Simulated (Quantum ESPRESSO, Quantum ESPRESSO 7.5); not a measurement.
# 1T-CrSe2, 1 layer: cutoff convergence

Wanted: the cheapest sound input for 1T-CrSe2, 1 layer, from a series that sets result against time.

Calculated with Quantum ESPRESSO 7.5; plane-wave DFT, PBE, GBRV ultrasoft pseudopotentials.

## Step 1: The structure

The cell holds 3 atoms: 2 Se and 1 Cr. Its edges and angles: a = 3.210 Å, b = 3.210 Å, c = 20.269 Å, α = 90.0°, β = 90.0°, γ = 120.0°. It derives from CrSe2. Vacuum lies along c.

Structure file:

```cif
data_structure
_symmetry_space_group_name_H-M 'P 1'
_symmetry_Int_Tables_number 1
_cell_length_a 3.2100
_cell_length_b 3.2100
_cell_length_c 20.2687
_cell_angle_alpha 90.000
_cell_angle_beta 90.000
_cell_angle_gamma 120.000
_cell_volume 180.87
loop_
_atom_site_label
_atom_site_type_symbol
_atom_site_fract_x
_atom_site_fract_y
_atom_site_fract_z
_atom_site_occupancy
Se1 Se 0.66667 0.33333 0.91937 1
Cr2 Cr 0.00000 0.00000 0.00000 1
Se3 Se 0.33333 0.66667 0.08063 1
```

This sheet is a model structure: its symmetry is held, and its stability is not tested here.

## Step 2: Ground state: ecutwfc 60 Ry, ecutrho 300 Ry

The first run is the reference of the series.

Input file c0.in:

```
&control
  prefix = 'c0'
  outdir = './out'
  pseudo_dir = './pseudo'
  calculation = 'scf'
  tprnfor = .true.
/
&system
  ibrav = 0
  nat = 3
  ntyp = 2
  ecutwfc = 60
  ecutrho = 300
  occupations = 'smearing'
  smearing = 'fd'
  degauss = 0.004
  assume_isolated = 'esm'
  esm_bc = 'bc1'
  nspin = 2
  starting_magnetization(2) = 0.5
/
&electrons
  conv_thr = 1e-07
  mixing_beta = 0.4
  electron_maxstep = 120
  mixing_mode = 'local-TF'
/
ATOMIC_SPECIES
  Se  78.9710  se_pbe_v1.uspp.F.UPF
  Cr  51.9961  cr_pbe_v1.5.uspp.F.UPF
CELL_PARAMETERS angstrom
  3.21000000000000 0.00000000000000 0.00000000000000
  -1.60500000000000 2.77994154614805 0.00000000000000
  0.00000000000000 0.00000000000000 20.26872513374863
ATOMIC_POSITIONS crystal
  Se  0.666666666667 0.333333333333 -0.080634699819
  Cr  0.000000000000 0.000000000000 0.000000000000
  Se  0.333333333333 0.666666666667 0.080634699819
K_POINTS automatic
  12 12 1 0 0 0
```

The run is started by

```bash
$ OMP_NUM_THREADS=1 mpirun -n 4 pw.x -nk 4 -in c0.in > c0.out
```

Output:

```text
Program PWSCF v.7.5 starts
[citation notice left out]

     Parallel version (MPI & OpenMP), running on       4 processor cores
     Number of MPI processes:                 4
     Threads/MPI process:                     1

     MPI processes distributed on     1 nodes
[...]
Current dimensions of program PWSCF are:
     Max number of different atomic species (ntypx) = 10
     Max number of k-points (npk) =  40000
     Max angular momentum in pseudopotentials (lmaxx) =  4
     Message from routine setup:
     using ibrav=0 with symmetry is DISCOURAGED, use correct ibrav instead

     K-points division:     npool     =       4
     Subspace diagonalization in iterative solution of the eigenvalue problem:
     a serial algorithm will be used

     G-vector sticks info
     --------------------
     sticks:   dense  smooth     PW     G-vecs:    dense   smooth      PW
     Sum         757     595    187               107143    76335   12385

     Using Slab Decomposition

     bravais-lattice index     =            0
     lattice parameter (alat)  =       6.0660  a.u.
     unit-cell volume          =    1220.5729 (a.u.)^3
     number of atoms/cell      =            3
     number of atomic types    =            2
     number of electrons       =        26.00
     number of Kohn-Sham states=           17
     kinetic-energy cutoff     =      60.0000  Ry
     charge density cutoff     =     300.0000  Ry
     scf convergence threshold =      1.0E-07
     mixing beta               =       0.4000
     number of iterations used =            8  local-TF  mixing
     Exchange-correlation=  SLA  PW   PBX  PBC
                           (   1   4   3   4   0   0   0)

     Effective Screening Medium Method
     =================================
     Boundary Conditions: Vacuum-Slab-Vacuum
     total charge in unit cell        =   0.0000
     grid points for fit at edges     =        4

     celldm(1)=   6.066021  celldm(2)=   0.000000  celldm(3)=   0.000000
     celldm(4)=   0.000000  celldm(5)=   0.000000  celldm(6)=   0.000000

     crystal axes: (cart. coord. in units of alat)
               a(1) = (   1.000000   0.000000   0.000000 )
               a(2) = (  -0.500000   0.866025   0.000000 )
               a(3) = (   0.000000   0.000000   6.314245 )

     reciprocal axes: (cart. coord. in units 2 pi/alat)
               b(1) = (  1.000000  0.577350 -0.000000 )
               b(2) = (  0.000000  1.154701  0.000000 )
               b(3) = (  0.000000 -0.000000  0.158372 )

     PseudoPot. # 1 for Se read from file:
     ./pseudo/se_pbe_v1.uspp.F.UPF
     Pseudo is Ultrasoft + core correction, Zval =  6.0
     Generated by new atomic code, or converted to UPF format
     Using radial grid of  877 points,  6 beta functions with:
                l(1) =   0
                l(2) =   0
                l(3) =   1
                l(4) =   1
                l(5) =   2
                l(6) =   2
     Q(r) pseudized with  8 coefficients,  rinner =    1.300   1.300   1.300
                                                       1.300   1.300

     PseudoPot. # 2 for Cr read from file:
     ./pseudo/cr_pbe_v1.5.uspp.F.UPF
     Pseudo is Ultrasoft + core correction, Zval = 14.0
     Generated by new atomic code, or converted to UPF format
     Using radial grid of  857 points,  6 beta functions with:
                l(1) =   0
                l(2) =   0
                l(3) =   1
                l(4) =   1
                l(5) =   2
                l(6) =   2
     Q(r) pseudized with  8 coefficients,  rinner =    0.950   0.950   0.950
                                                       0.950   0.950

     atomic species   valence    mass     pseudopotential
     Se                6.00    78.97100     Se( 1.00)
     Cr               14.00    51.99610     Cr( 1.00)

     Starting magnetic structure
     atomic species   magnetization
     Se              0.000
     Cr              0.500

     12 Sym. Ops., with inversion, found

   Cartesian axes

     site n.     atom                  positions (alat units)
         1        Se     tau(   1) = (   0.5000000   0.2886751  -0.5091472  )
         2        Cr     tau(   2) = (   0.0000000   0.0000000   0.0000000  )
         3        Se     tau(   3) = (  -0.0000000   0.5773503   0.5091472  )

     number of k points=    19  Fermi-Dirac smearing, width (Ry)=  0.0040
                       cart. coord. in units 2pi/alat
        k(    1) = (   0.0000000   0.0000000   0.0000000), wk =   0.0069444
        k(    2) = (   0.0000000   0.0962250   0.0000000), wk =   0.0416667
        k(    3) = (   0.0000000   0.1924501   0.0000000), wk =   0.0416667
        k(    4) = (   0.0000000   0.2886751   0.0000000), wk =   0.0416667
        k(    5) = (   0.0000000   0.3849002   0.0000000), wk =   0.0416667
        k(    6) = (   0.0000000   0.4811252   0.0000000), wk =   0.0416667
        k(    7) = (   0.0000000  -0.5773503   0.0000000), wk =   0.0208333
        k(    8) = (   0.0833333   0.1443376   0.0000000), wk =   0.0416667
        k(    9) = (   0.0833333   0.2405626   0.0000000), wk =   0.0833333
        k(   10) = (   0.0833333   0.3367877   0.0000000), wk =   0.0833333
[...]
k(   19) = (   0.3333333   0.5773503   0.0000000), wk =   0.0138889

     Dense  grid:   107143 G-vectors     FFT dimensions: (  36,  36, 216)

     Smooth grid:    76335 G-vectors     FFT dimensions: (  30,  30, 192)

     Estimated max dynamical RAM per process >     227.89 MB

     Estimated total dynamical RAM >     754.60 MB
     Generating pointlists ...
     new r_m :   0.3175 (alat units)  1.9262 (a.u.) for type    1
     new r_m :   0.3175 (alat units)  1.9262 (a.u.) for type    2

     Initial potential from superposition of free atoms

     starting charge      24.9998, renormalised to      26.0000

     negative rho (up, down):  1.558E-03 5.142E-04
     Starting wfcs are   18 randomized atomic wfcs

     total cpu time spent up to now is        2.0 secs

     per-process dynamical memory:   110.5 Mb

     Self-consistent Calculation

     iteration #  1     ecut=    60.00 Ry     beta= 0.40
     Davidson diagonalization with overlap
     ethr =  1.00E-02,  avg # of iterations =  4.1

     negative rho (up, down):  6.815E-04 8.857E-04

     total cpu time spent up to now is        6.4 secs

     total energy              =    -262.53921228 Ry
     estimated scf accuracy    <       0.38759591 Ry

     total magnetization       =     2.72 Bohr mag/cell
     absolute magnetization    =     4.05 Bohr mag/cell

[...]
negative rho (up, down):  1.465E-08 2.712E-03

[...]
total energy              =    -262.77934483 Ry
     estimated scf accuracy    <       0.00960408 Ry

     total magnetization       =     2.28 Bohr mag/cell
     absolute magnetization    =     2.86 Bohr mag/cell

     iteration # 10     ecut=    60.00 Ry     beta= 0.40
[...]
negative rho (up, down):  5.208E-05 2.777E-03

[...]
total energy              =    -262.77617635 Ry
     estimated scf accuracy    <       0.00768717 Ry

     total magnetization       =     2.32 Bohr mag/cell
     absolute magnetization    =     2.93 Bohr mag/cell

     iteration # 11     ecut=    60.00 Ry     beta= 0.40
[...]
negative rho (up, down):  1.414E-03 4.370E-03

[...]
total energy              =    -262.77909723 Ry
     estimated scf accuracy    <       0.00816969 Ry

     total magnetization       =     2.35 Bohr mag/cell
     absolute magnetization    =     3.02 Bohr mag/cell

     iteration # 12     ecut=    60.00 Ry     beta= 0.40
[...]
negative rho (up, down):  2.084E-03 4.648E-03

[...]
total energy              =    -262.77769145 Ry
     estimated scf accuracy    <       0.00255011 Ry

     total magnetization       =     2.33 Bohr mag/cell
     absolute magnetization    =     3.01 Bohr mag/cell

     iteration # 13     ecut=    60.00 Ry     beta= 0.40
[...]
negative rho (up, down):  1.242E-03 3.458E-03

[...]
total energy              =    -262.77983637 Ry
     estimated scf accuracy    <       0.00274670 Ry

     total magnetization       =     2.27 Bohr mag/cell
     absolute magnetization    =     2.82 Bohr mag/cell

     iteration # 14     ecut=    60.00 Ry     beta= 0.40
[...]
negative rho (up, down):  1.320E-03 3.585E-03

[...]
total energy              =    -262.77888158 Ry
     estimated scf accuracy    <       0.00166878 Ry

     total magnetization       =     2.28 Bohr mag/cell
     absolute magnetization    =     2.84 Bohr mag/cell

     iteration # 15     ecut=    60.00 Ry     beta= 0.40
[...]
negative rho (up, down):  1.114E-03 3.327E-03

[...]
total energy              =    -262.77905174 Ry
     estimated scf accuracy    <       0.00009893 Ry

     total magnetization       =     2.30 Bohr mag/cell
     absolute magnetization    =     2.87 Bohr mag/cell

     iteration # 16     ecut=    60.00 Ry     beta= 0.40
[...]
negative rho (up, down):  9.710E-04 3.101E-03

[...]
total energy              =    -262.77920301 Ry
     estimated scf accuracy    <       0.00007308 Ry

     total magnetization       =     2.30 Bohr mag/cell
     absolute magnetization    =     2.87 Bohr mag/cell

     iteration # 17     ecut=    60.00 Ry     beta= 0.40
[...]
negative rho (up, down):  9.029E-04 3.006E-03

[...]
total energy              =    -262.77906576 Ry
     estimated scf accuracy    <       0.00001382 Ry

     total magnetization       =     2.30 Bohr mag/cell
     absolute magnetization    =     2.86 Bohr mag/cell

     iteration # 18     ecut=    60.00 Ry     beta= 0.40
[...]
negative rho (up, down):  9.175E-04 3.025E-03

[...]
total energy              =    -262.77906783 Ry
     estimated scf accuracy    <       0.00003216 Ry

     total magnetization       =     2.30 Bohr mag/cell
     absolute magnetization    =     2.87 Bohr mag/cell

     iteration # 19     ecut=    60.00 Ry     beta= 0.40
[...]
negative rho (up, down):  9.267E-04 3.041E-03

[...]
total energy              =    -262.77905544 Ry
     estimated scf accuracy    <       0.00000336 Ry

     total magnetization       =     2.30 Bohr mag/cell
     absolute magnetization    =     2.87 Bohr mag/cell

     iteration # 20     ecut=    60.00 Ry     beta= 0.40
[...]
negative rho (up, down):  9.222E-04 3.036E-03

[...]
total energy              =    -262.77906120 Ry
     estimated scf accuracy    <       0.00000014 Ry

     total magnetization       =     2.30 Bohr mag/cell
     absolute magnetization    =     2.87 Bohr mag/cell

     iteration # 21     ecut=    60.00 Ry     beta= 0.40
[...]
c_bands:  1 eigenvalues not converged
[...]
negative rho (up, down):  9.304E-04 3.046E-03

     Magnetic moment per site  (integrated on atomic sphere of radius R)
     atom   1 (R=0.318)  charge=  3.6482  magn= -0.1060
     atom   2 (R=0.318)  charge= 12.1103  magn=  2.3188
     atom   3 (R=0.318)  charge=  3.6482  magn= -0.1060

[...]
End of self-consistent calculation

 ------ SPIN UP ------------

          k = 0.0000 0.0000 0.0000 (  9641 PWs)   bands (ev):

   -77.6660 -49.0315 -48.9883 -48.9883 -19.7003 -18.8477 -10.7161  -7.4570
    -7.3820  -7.3820  -6.3685  -6.1817  -6.1817  -3.4656  -3.4649  -1.8109
    -1.8109

          k = 0.0000 0.0962 0.0000 (  9609 PWs)   bands (ev):

   -77.6655 -49.0307 -48.9930 -48.9895 -19.5958 -18.7705 -10.5962  -7.9061
    -7.3396  -7.0585  -6.4178  -6.2654  -6.2305  -3.9735  -3.5238  -2.3984
    -1.9342

          k = 0.0000 0.1925 0.0000 (  9619 PWs)   bands (ev):

   -77.6643 -49.0284 -49.0059 -48.9926 -19.2915 -18.5479 -10.2500  -8.4422
    -7.2534  -7.2269  -6.6665  -6.4338  -6.2733  -4.7268  -3.7410  -3.3255
    -2.1722

          k = 0.0000 0.2887 0.0000 (  9609 PWs)   bands (ev):

   -77.6627 -49.0254 -49.0232 -48.9968 -18.8195 -18.2110  -9.7360  -9.0319
    -8.3473  -7.2750  -6.8313  -6.4965  -6.4548  -5.0821  -4.1300  -3.5850
    -2.3478

          k = 0.0000 0.3849 0.0000 (  9603 PWs)   bands (ev):

   -77.6610 -49.0408 -49.0221 -49.0011 -18.2503 -17.8244  -9.9286  -9.4641
    -9.0432  -7.4469  -7.2425  -6.7083  -6.2252  -5.1197  -4.5943  -3.2074
    -2.4436

          k = 0.0000 0.4811 0.0000 (  9583 PWs)   bands (ev):

   -77.6598 -49.0535 -49.0198 -49.0042 -17.7286 -17.5007 -10.8750 -10.0237
    -8.6593  -7.6055  -7.4711  -6.7978  -5.8820  -5.0660  -5.0467  -2.7514
    -2.4925

[...]
the Fermi energy is    -4.9952 ev

!    total energy              =    -262.77906068 Ry
     estimated scf accuracy    <       0.00000005 Ry
     smearing contrib. (-TS)   =      -0.00225447 Ry
     internal energy E=F+TS    =    -262.77680621 Ry

     The total energy is F=E-TS. E is the sum of the following terms:
     one-electron contribution =     609.36033824 Ry
     hartree contribution      =    -307.78100447 Ry
     xc contribution           =     -82.01165674 Ry
     ewald contribution        =    -482.34448325 Ry

     total magnetization       =     2.30 Bohr mag/cell
     absolute magnetization    =     2.87 Bohr mag/cell

     convergence has been achieved in  21 iterations

     negative rho (up, down):  9.304E-04 3.046E-03

     Forces acting on atoms (cartesian axes, Ry/au):

     atom    1 type  1   force =     0.00000000   -0.00000000    0.00731761
     atom    2 type  2   force =     0.00000000   -0.00000000    0.00000000
     atom    3 type  1   force =     0.00000000    0.00000000   -0.00731761

     Total force =     0.010349     Total SCF correction =     0.000204

[...]
=------------------------------------------------------------------------------=
   JOB DONE.
=------------------------------------------------------------------------------=
[...]
```

Wall time 1.8 min (4 MPI ranks of Arm Neoverse V1, shared host); peak memory 0.94 GiB; 7.2 min of CPU time.

Read from the output:

```
free energy                                                    : -3575.2913 eV
energy at zero smearing                                        : -3575.2759 eV
Fermi energy                                                   : -4.995 eV
magnetization                                                  : 2.3 μB
absolute magnetization                                         : 2.87 μB
site moments                                                   : -0.106, 2.319, -0.106 μB
vacuum line at the lower end of the cell, over the Fermi level : 4.995 eV
vacuum line at the upper end of the cell, over the Fermi level : 4.995 eV
```

Electrostatic potential energy of an electron; zero at the Fermi level. Potential energy, planar mean against z:

| z (Å) | potential energy, planar mean (eV) |
| --- | --- |
| -10.0 | 5.00 |
| -9.5 | 5.00 |
| -9.0 | 5.00 |
| -8.5 | 5.00 |
| -8.0 | 5.00 |
| -7.5 | 5.00 |
| -7.0 | 5.00 |
| -6.5 | 5.00 |
| -6.0 | 5.00 |
| -5.5 | 4.99 |
| -5.0 | 4.99 |
| -4.5 | 4.98 |
| -4.0 | 4.95 |
| -3.5 | 4.79 |
| -3.0 | 4.06 |
| -2.5 | 0.737 |
| -2.0 | -11.3 |
| -1.5 | -16.8 |
| -1.0 | -6.15 |
| -0.5 | -7.89 |
| 0.0 | -16.9 |
| 0.5 | -7.89 |
| 1.0 | -6.15 |
| 1.5 | -16.8 |
| 2.0 | -11.3 |
| 2.5 | 0.737 |
| 3.0 | 4.06 |
| 3.5 | 4.79 |
| 4.0 | 4.95 |
| 4.5 | 4.98 |
| 5.0 | 4.99 |
| 5.5 | 4.99 |
| 6.0 | 5.00 |
| 6.5 | 5.00 |
| 7.0 | 5.00 |
| 7.5 | 5.00 |
| 8.0 | 5.00 |
| 8.5 | 5.00 |
| 9.0 | 5.00 |
| 9.5 | 5.00 |
| 10.0 | 5.00 |

The program's own clock; routines nest. Time by routine:

| routine | wall time (s) | calls |
| --- | --- | --- |
| PWSCF | 108.3 | 1 |
| electrons | 105.4 | 1 |
| c_bands | 71.56 | 21 |
| cegterg | 59.33 | 210 |
| h_psi | 46.41 | 1234 |
| fftw | 41.34 | 28968 |
| vloc_psi | 39.62 | 1234 |
| sum_band | 14.32 | 21 |
| mix_rho | 9.81 | 21 |
| ffts | 5.73 | 2426 |
| v_of_rho | 5 | 22 |
| newd | 4.77 | 22 |
| calbec | 4.3 | 1484 |
| add_vuspsi | 3.39 | 1234 |

The vacuum levels are read from the outermost 0.7 Å of the cell on either side.

The run needed 21 iterations to bring the estimated error under 1e-07 Ry; the largest force on any atom, held or free, is 0.19 eV/Å. The cell keeps a moment of 2.3 μB.

Inside the slab this potential holds the local part of the pseudopotentials, which can be repulsive at the nuclei; only its value in the vacuum has a meaning of its own.

(Continued in part 2 of 5.)

[Logs are printed without paths, hosts, clocks, repeated set-up lines and the standing remarks that a program may print on its own settings, such as how far it seeks lower states.]

[Hosts, paths, dates, database ids (printed as entryN), source tags and the programs' standing remarks are cut or masked in the printed files.]

[Maps of the electrostatic potential energy from the unnamed code leave out the sawtooth potential of an applied field or a dipole correction, so their vacuum need not be flat; planar profiles and work functions include it.]
